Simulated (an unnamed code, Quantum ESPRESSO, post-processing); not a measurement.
# Charging 1T-TiSSe, 1 layer, part 4 of 5

Wanted: the capacitance of 1T-TiSSe, 1 layer by the effective screening medium.

Quantum ESPRESSO 7.5; plane-wave DFT, PBE, GBRV ultrasoft pseudopotentials; geometry by the unnamed code with PAW datasets.

So far. Step 7 (Self-consistent run: charge 0.0314 e): The electrode's potential over the Fermi level goes from 7.178 to 8.891 eV, the far face's from 5.440 to 5.472 eV.

### Step 8. Self-consistent run: charge 0.0627 e

q5.in reads:

```
&control
  prefix = 'q5'
  outdir = './out'
  pseudo_dir = './pseudo'
  calculation = 'scf'
  tprnfor = .true.
/
&system
  ibrav = 0
  nat = 3
  ntyp = 3
  ecutwfc = 40
  ecutrho = 200
  occupations = 'smearing'
  smearing = 'fd'
  degauss = 0.004
  assume_isolated = 'esm'
  esm_bc = 'bc3'
  tot_charge = 0.0627
/
&electrons
  conv_thr = 1e-08
  mixing_beta = 0.4
  electron_maxstep = 120
  mixing_mode = 'local-TF'
  startingpot = 'file'
/
ATOMIC_SPECIES
  Se  78.9710  se_pbe_v1.uspp.F.UPF
  Ti  47.8670  ti_pbe_v1.4.uspp.F.UPF
  S   32.0600  s_pbe_v1.4.uspp.F.UPF
CELL_PARAMETERS angstrom
  3.47712380629144 0.00000000000000 0.00000000000000
  -1.73856190314572 3.01127754835202 -0.00000000000000
  0.00000000000000 0.00000000000000 19.25481145020000
ATOMIC_POSITIONS crystal
  Se  0.666666666667 0.333333333333 -0.024958118639
  Ti  0.000000000000 0.000000000000 0.059412200463
  S   0.333333333333 0.666666666667 0.128828260664
K_POINTS automatic
  30 30 1 0 0 0
```

Started as:

```bash
$ cp -r out/q4.save out/q5.save
$ OMP_NUM_THREADS=1 mpirun -n 4 pw.x -nk 4 -in q5.in > q5.out
```

What it wrote:

```text
[banner, memory and clock lines left out]
Program PWSCF v.7.5 starts
[...]
Message from routine setup:
[...]
number of electrons       =        23.94
     number of Kohn-Sham states=           16
     kinetic-energy cutoff     =      40.0000  Ry
     charge density cutoff     =     200.0000  Ry
[...]
number of k points=    91  Fermi-Dirac smearing, width (Ry)=  0.0040
[...]
Dense  grid:    64969 G-vectors     FFT dimensions: (  30,  30, 180)
[...]
The initial density is read from file :
[...]
negative rho (up, down):  4.042E-03 0.000E+00
     Starting wfcs are   18 randomized atomic wfcs
[...]
negative rho (up, down):  3.676E-03 0.000E+00
[...]
estimated scf accuracy    <       0.06023288 Ry
[...]
negative rho (up, down):  3.643E-03 0.000E+00
[...]
estimated scf accuracy    <       0.02936244 Ry
[...]
negative rho (up, down):  3.866E-03 0.000E+00
[...]
estimated scf accuracy    <       0.00643990 Ry
[...]
negative rho (up, down):  3.405E-03 0.000E+00
[...]
estimated scf accuracy    <       0.00337103 Ry
[...]
negative rho (up, down):  3.229E-03 0.000E+00
[...]
estimated scf accuracy    <       0.00583700 Ry
[...]
negative rho (up, down):  3.168E-03 0.000E+00
[...]
estimated scf accuracy    <       0.00109324 Ry
[...]
negative rho (up, down):  3.150E-03 0.000E+00
[...]
estimated scf accuracy    <       0.00024627 Ry
[...]
negative rho (up, down):  3.150E-03 0.000E+00
[...]
estimated scf accuracy    <       0.00014685 Ry
[...]
negative rho (up, down):  3.391E-03 0.000E+00
[...]
estimated scf accuracy    <       0.00012130 Ry
[...]
negative rho (up, down):  3.290E-03 0.000E+00
[...]
estimated scf accuracy    <       0.00200940 Ry
[...]
negative rho (up, down):  3.269E-03 0.000E+00
[...]
estimated scf accuracy    <       0.00070661 Ry
[...]
negative rho (up, down):  3.361E-03 0.000E+00
[...]
estimated scf accuracy    <       0.00002484 Ry
[...]
negative rho (up, down):  3.632E-03 0.000E+00
[...]
estimated scf accuracy    <       0.00024945 Ry
[...]
negative rho (up, down):  3.887E-03 0.000E+00
[...]
estimated scf accuracy    <       0.00027131 Ry
[...]
negative rho (up, down):  3.815E-03 0.000E+00
[...]
estimated scf accuracy    <       0.00009431 Ry
[...]
negative rho (up, down):  3.832E-03 0.000E+00
[...]
estimated scf accuracy    <       0.00000689 Ry
[...]
negative rho (up, down):  3.954E-03 0.000E+00
[...]
estimated scf accuracy    <       0.00000690 Ry
[...]
negative rho (up, down):  4.006E-03 0.000E+00
[...]
estimated scf accuracy    <       0.00000255 Ry
[...]
negative rho (up, down):  4.015E-03 0.000E+00
[...]
estimated scf accuracy    <       0.00000084 Ry
[...]
negative rho (up, down):  4.058E-03 0.000E+00
[...]
estimated scf accuracy    <       0.00000067 Ry
[...]
negative rho (up, down):  4.078E-03 0.000E+00
[...]
estimated scf accuracy    <       0.00000044 Ry
[...]
negative rho (up, down):  4.080E-03 0.000E+00
[...]
estimated scf accuracy    <       0.00000013 Ry
[...]
negative rho (up, down):  4.083E-03 0.000E+00
[...]
estimated scf accuracy    <       0.00000007 Ry
[...]
negative rho (up, down):  4.086E-03 0.000E+00
[...]
estimated scf accuracy    <       0.00000003 Ry
[...]
negative rho (up, down):  4.095E-03 0.000E+00
[...]
the Fermi energy is   -12.3632 ev
!    total energy              =    -187.17898901 Ry
     estimated scf accuracy    <          7.4E-09 Ry
     smearing contrib. (-TS)   =      -0.00021834 Ry
     internal energy E=F+TS    =    -187.17877067 Ry
[...]
one-electron contribution =   -5807.71657030 Ry
     hartree contribution      =    2894.25532826 Ry
     xc contribution           =     -56.12115358 Ry
     ewald contribution        =    2782.40362494 Ry
     convergence has been achieved in  25 iterations
     negative rho (up, down):  4.095E-03 0.000E+00
[...]
Total force =     0.010573     Total SCF correction =     0.000152
[...]
```

Read from the output:

- Fermi energy: -12.36 eV
- vacuum line at the lower end of the cell, over the Fermi level: 5.564 eV
- slope of the potential above: 1.083 eV/Å
- vacuum line at the upper end of the cell, over the Fermi level: 12.36 eV

The electrode's potential over the Fermi level goes from 8.891 to 12.363 eV, the far face's from 5.472 to 5.564 eV.

Gauss's law asks for a slope of 180.95 q/A = 1.084 eV/Å in the gap; the run gives 1.083.

Each curve counts from the Fermi level of its own run.

The potential energy (potential at -0.0314 e) oscillates, so the rows of the table below give means over windows of 1 Å about each position, cut where the curve ends. Its maxima inside the range that stand out by 2 % of the span (Å: eV): 0.3: -3.98, 1.8: -6.91, 4.3: 4.84. Its minima: -0.4: -14.0, 1.2: -13.9, 2.5: -11.2.

The runs together. Table of potential energy by z; means over each step:

```csv
z (Å),potential at -0.0314 e (eV),potential at -0.0157 e (eV),potential at 0 e (eV),potential at 0.0157 e (eV),potential at 0.0314 e (eV),potential at 0.0627 e (eV)
-9,5.38,5.40,5.42,5.44,5.47,5.56
-8,5.38,5.40,5.42,5.44,5.47,5.56
-7,5.38,5.40,5.42,5.44,5.47,5.56
-6,5.38,5.40,5.42,5.44,5.47,5.56
-5,5.38,5.40,5.42,5.44,5.47,5.56
-4,5.38,5.40,5.42,5.44,5.47,5.56
-3,5.35,5.36,5.38,5.40,5.43,5.53
-2,4.65,4.67,4.69,4.71,4.74,4.83
-1,-5.10,-5.09,-5.07,-5.05,-5.03,-4.95
0,-8.41,-8.41,-8.39,-8.38,-8.36,-8.28
1,-11.1,-11.1,-11.0,-11.0,-11.0,-10.9
2,-8.97,-8.95,-8.93,-8.90,-8.87,-8.76
3,-3.22,-3.17,-3.12,-3.06,-3.00,-2.83
4,4.58,4.76,4.95,5.15,5.36,5.84
5,4.60,5.02,5.46,5.90,6.36,7.34
6,4.08,4.77,5.48,6.19,6.92,8.43
7,3.54,4.50,5.48,6.47,7.46,9.52
8,3.00,4.23,5.48,6.74,8.01,10.6
9,2.46,3.96,5.48,7.01,8.55,11.7
```

### Step 9. Potential against charge, and the capacitance

Numbers from this step:

```
mean capacitance (straight-line fit) : 1.406 μF/cm²
effective gap ε₀/C                   : 6.298 Å
```

Electrode's potential less the Fermi level against charge of the slab:

```
charge of the slab (1e13 e/cm²)  electrode's potential less the Fermi level (eV)
                          -3.00                                             2.12
                          -1.50                                             3.79
                           0.00                                             5.48
                           1.50                                             7.18
                           3.00                                             8.89
                           5.99                                             12.4
```

Table of differential capacitance by charge of the slab:

| charge of the slab (1e13 e/cm²) | differential capacitance (μF/cm²) |
| --- | --- |
| -2.25 | 1.44 |
| -0.75 | 1.42 |
| 0.75 | 1.41 |
| 2.25 | 1.40 |
| 4.49 | 1.38 |

### Step 10. Self-consistent run: between two electrodes with a field of -0.004 Ry/bohr

bc2 puts electrodes at both ends of the cell; esm_efield times the cell length sets the bias between them, and the slab stays neutral.

bc2.in, as its differences from the input of step 8:

```diff
@@ -1,3 +1,3 @@
 &control
-  prefix = 'q5'
+  prefix = 'bc2'
   outdir = './out'
@@ -17,7 +17,7 @@
   assume_isolated = 'esm'
-  esm_bc = 'bc3'
-  tot_charge = 0.0627
+  esm_bc = 'bc2'
+  esm_efield = -0.004
 /
 &electrons
-  conv_thr = 1e-08
+  conv_thr = 1e-07
   mixing_beta = 0.4
@@ -25,3 +25,2 @@
   mixing_mode = 'local-TF'
-  startingpot = 'file'
 /
@@ -36,5 +35,5 @@
 ATOMIC_POSITIONS crystal
-  Se  0.666666666667 0.333333333333 -0.024958118639
-  Ti  0.000000000000 0.000000000000 0.059412200463
-  S   0.333333333333 0.666666666667 0.128828260664
+  Se  0.666666666667 0.333333333333 -0.076893189651
+  Ti  0.000000000000 0.000000000000 0.007477129451
+  S   0.333333333333 0.666666666667 0.076893189651
 K_POINTS automatic
```

Started as:

```bash
$ OMP_NUM_THREADS=1 mpirun -n 4 pw.x -nk 4 -in bc2.in > bc2.out
```

What it wrote:

```text
[banner, memory and clock lines left out]
Program PWSCF v.7.5 starts
[citation notice left out]

[...]
Message from routine setup:
[...]
bravais-lattice index     =            0
     lattice parameter (alat)  =       6.5708  a.u.
     unit-cell volume          =    1360.5259 (a.u.)^3
     number of atoms/cell      =            3
     number of atomic types    =            3
     number of electrons       =        24.00
     number of Kohn-Sham states=           16
     kinetic-energy cutoff     =      40.0000  Ry
     charge density cutoff     =     200.0000  Ry
     scf convergence threshold =      1.0E-07
     mixing beta               =       0.4000
     number of iterations used =            8  local-TF  mixing
     Exchange-correlation=  SLA  PW   PBX  PBC
                           (   1   4   3   4   0   0   0)

     Effective Screening Medium Method
     Boundary Conditions: Metal-Slab-Metal
     total charge in unit cell        =   0.0000
     field strength                   =  -0.0040 Ry/a.u.
     grid points for fit at edges     =        4

[...]
PseudoPot. # 1 for Se read from file:
     ./pseudo/se_pbe_v1.uspp.F.UPF
     Pseudo is Ultrasoft + core correction, Zval =  6.0
     Generated by new atomic code, or converted to UPF format
     Using radial grid of  877 points,  6 beta functions with:
                l(1) =   0
                l(2) =   0
                l(3) =   1
                l(4) =   1
                l(5) =   2
                l(6) =   2
     Q(r) pseudized with  8 coefficients,  rinner =    1.300   1.300   1.300
                                                       1.300   1.300

     PseudoPot. # 2 for Ti read from file:
     ./pseudo/ti_pbe_v1.4.uspp.F.UPF
     Pseudo is Ultrasoft + core correction, Zval = 12.0
     Generated by new atomic code, or converted to UPF format
     Using radial grid of  851 points,  6 beta functions with:
                l(1) =   0
                l(2) =   0
                l(3) =   1
                l(4) =   1
                l(5) =   2
                l(6) =   2
     Q(r) pseudized with  6 coefficients,  rinner =    1.000   1.000   1.000
                                                       1.000   1.000

     PseudoPot. # 3 for S  read from file:
     ./pseudo/s_pbe_v1.4.uspp.F.UPF
     Pseudo is Ultrasoft + core correction, Zval =  6.0
     Generated by new atomic code, or converted to UPF format
     Using radial grid of  907 points,  6 beta functions with:
                l(1) =   0
                l(2) =   0
                l(3) =   1
                l(4) =   1
                l(5) =   2
                l(6) =   2
     Q(r) pseudized with  8 coefficients,  rinner =    1.300   1.300   1.300
                                                       1.300   1.300

     atomic species   valence    mass     pseudopotential
     Se                6.00    78.97100     Se( 1.00)
     Ti               12.00    47.86700     Ti( 1.00)
     S                 6.00    32.06000     S ( 1.00)

      6 Sym. Ops. (no inversion) found

[...]
number of k points=    91  Fermi-Dirac smearing, width (Ry)=  0.0040
[...]
Dense  grid:    64969 G-vectors     FFT dimensions: (  30,  30, 180)

     Smooth grid:    46473 G-vectors     FFT dimensions: (  27,  27, 150)

     Initial potential from superposition of free atoms

     starting charge      22.9998, renormalised to      24.0000

     negative rho (up, down):  4.361E-03 0.000E+00
     Starting wfcs are   18 randomized atomic wfcs

     Self-consistent Calculation

     iteration #  1     ecut=    40.00 Ry     beta= 0.40
     Davidson diagonalization with overlap
     ethr =  1.00E-02,  avg # of iterations =  2.0

     Threshold (ethr) on eigenvalues was too large:
     Diagonalizing with lowered threshold

     Davidson diagonalization with overlap
     ethr =  2.40E-04,  avg # of iterations = 10.5

     negative rho (up, down):  2.864E-03 0.000E+00

     total energy              =    -187.25136715 Ry
     estimated scf accuracy    <       0.23172810 Ry

     iteration #  2     ecut=    40.00 Ry     beta= 0.40
[...]
negative rho (up, down):  1.292E-03 0.000E+00

[...]
total energy              =    -187.18372145 Ry
     estimated scf accuracy    <       0.16335580 Ry

     iteration #  3     ecut=    40.00 Ry     beta= 0.40
[...]
negative rho (up, down):  1.335E-03 0.000E+00

[...]
total energy              =    -187.19666664 Ry
     estimated scf accuracy    <       0.03788827 Ry

     iteration #  4     ecut=    40.00 Ry     beta= 0.40
[...]
negative rho (up, down):  1.445E-03 0.000E+00

[...]
total energy              =    -187.21825072 Ry
     estimated scf accuracy    <       0.01065855 Ry

     iteration #  5     ecut=    40.00 Ry     beta= 0.40
[...]
negative rho (up, down):  1.476E-03 0.000E+00

[...]
total energy              =    -187.21921866 Ry
     estimated scf accuracy    <       0.00717849 Ry

     iteration #  6     ecut=    40.00 Ry     beta= 0.40
[...]
negative rho (up, down):  1.403E-03 0.000E+00

[...]
total energy              =    -187.21964786 Ry
     estimated scf accuracy    <       0.00686949 Ry

[...]
iteration # 20     ecut=    40.00 Ry     beta= 0.40
[...]
negative rho (up, down):  4.161E-03 0.000E+00

[...]
total energy              =    -187.22004504 Ry
     estimated scf accuracy    <       0.00000146 Ry

     iteration # 21     ecut=    40.00 Ry     beta= 0.40
[...]
negative rho (up, down):  4.144E-03 0.000E+00

[...]
total energy              =    -187.22004268 Ry
     estimated scf accuracy    <       0.00000050 Ry

     iteration # 22     ecut=    40.00 Ry     beta= 0.40
[...]
negative rho (up, down):  4.098E-03 0.000E+00

[...]
total energy              =    -187.22005072 Ry
     estimated scf accuracy    <       0.00000013 Ry

     iteration # 23     ecut=    40.00 Ry     beta= 0.40
[...]
negative rho (up, down):  4.048E-03 0.000E+00

[...]
End of self-consistent calculation

          k = 0.0000 0.0000 0.0000 (  5881 PWs)   bands (ev):

   -64.1539 -40.3744 -40.3545 -40.3545 -20.1253 -19.0631 -11.0617  -9.1732
    -9.1732  -8.0059  -6.1317  -6.1316  -6.0455  -6.0452  -5.4521  -2.9413

          k = 0.0000 0.0385 0.0000 (  5891 PWs)   bands (ev):

   -64.1538 -40.3742 -40.3557 -40.3548 -20.1130 -19.0582 -11.0473  -9.2224
    -9.1698  -7.9661  -6.3665  -6.3062  -5.9261  -5.8747  -5.4064  -3.0082

[...]
the Fermi energy is    -6.4410 ev

!    total energy              =    -187.22006527 Ry
     estimated scf accuracy    <       0.00000006 Ry
     smearing contrib. (-TS)   =      -0.00051421 Ry
     internal energy E=F+TS    =    -187.21955105 Ry

     The total energy is F=E-TS. E is the sum of the following terms:
     one-electron contribution =   -3083.57976487 Ry
     hartree contribution      =    1537.26309420 Ry
     xc contribution           =     -56.16190436 Ry
     ewald contribution        =    1415.25902398 Ry

     convergence has been achieved in  23 iterations

     negative rho (up, down):  4.048E-03 0.000E+00

     Forces acting on atoms (cartesian axes, Ry/au):

     atom    1 type  1   force =     0.00000000    0.00000000   -0.00081712
     atom    2 type  2   force =    -0.00000000   -0.00000000    0.00153763
     atom    3 type  3   force =    -0.00000000   -0.00000000   -0.00053896

     Total force =     0.001823     Total SCF correction =     0.000586
     SCF correction compared to forces is large: reduce conv_thr to get better values

[...]
```

Numbers from this step:

| Item | Value |
| --- | --- |
| Fermi energy | -6.441 eV |
| slope of the potential below | 0.1353 eV/Å |
| vacuum line at the lower end of the cell, over the Fermi level | 4.461 eV |
| slope of the potential above | 0.1353 eV/Å |
| vacuum line at the upper end of the cell, over the Fermi level | 6.441 eV |

Electrostatic potential energy of an electron; zero at the Fermi level. Table of potential energy, planar mean by z:

z (Å), potential energy, planar mean (eV) and a bar from the least value:
```
     -9.5        4.5 ###########################
     -9.0        4.5 ###########################
     -8.5        4.6 ###########################
     -8.0        4.7 ###########################
     -7.5        4.7 ############################
     -7.0        4.8 ############################
     -6.5        4.9 ############################
     -6.0        5.0 ############################
     -5.5        5.0 ############################
     -5.0        5.1 ############################
     -4.5        5.1 ############################
     -4.0        5.2 ############################
     -3.5        5.2 ############################
     -3.0        4.8 ############################
     -2.5        3.0 #########################
     -2.0       -4.7 ##############
     -1.5      -14.0 
     -1.0       -7.7 #########
     -0.5       -5.2 #############
      0.0      -13.1 #
      0.5      -10.4 #####
      1.0       -7.7 #########
      1.5      -11.0 ####
      2.0       -2.6 #################
      2.5        3.8 ##########################
      3.0        5.2 ############################
      3.5        5.5 #############################
      4.0        5.7 #############################
      4.5        5.7 #############################
      5.0        5.8 #############################
      5.5        5.9 #############################
      6.0        6.0 #############################
      6.5        6.0 #############################
      7.0        6.1 ##############################
      7.5        6.2 ##############################
      8.0        6.2 ##############################
      8.5        6.3 ##############################
      9.0        6.4 ##############################
      9.5        6.4 ##############################
```

The set field of -0.103 V/Å over 19.3 Å is a bias of 1.98 V; the two ends of the cell differ by 1.98 eV. The slope in the vacuum is 0.135 eV/Å in size, more than the set field, because the slab carries little of the drop.

(Continued in part 5 of 5.)

[Logs are printed without paths, hosts, clocks, repeated set-up lines and the standing remarks that a program may print on its own settings, such as how far it seeks lower states.]

[Hosts, paths, dates, database ids (printed as entryN), source tags and the programs' standing remarks are cut or masked in the printed files.]

[Maps of the electrostatic potential energy from the unnamed code leave out the sawtooth potential of an applied field or a dipole correction, so their vacuum need not be flat; planar profiles and work functions include it.]
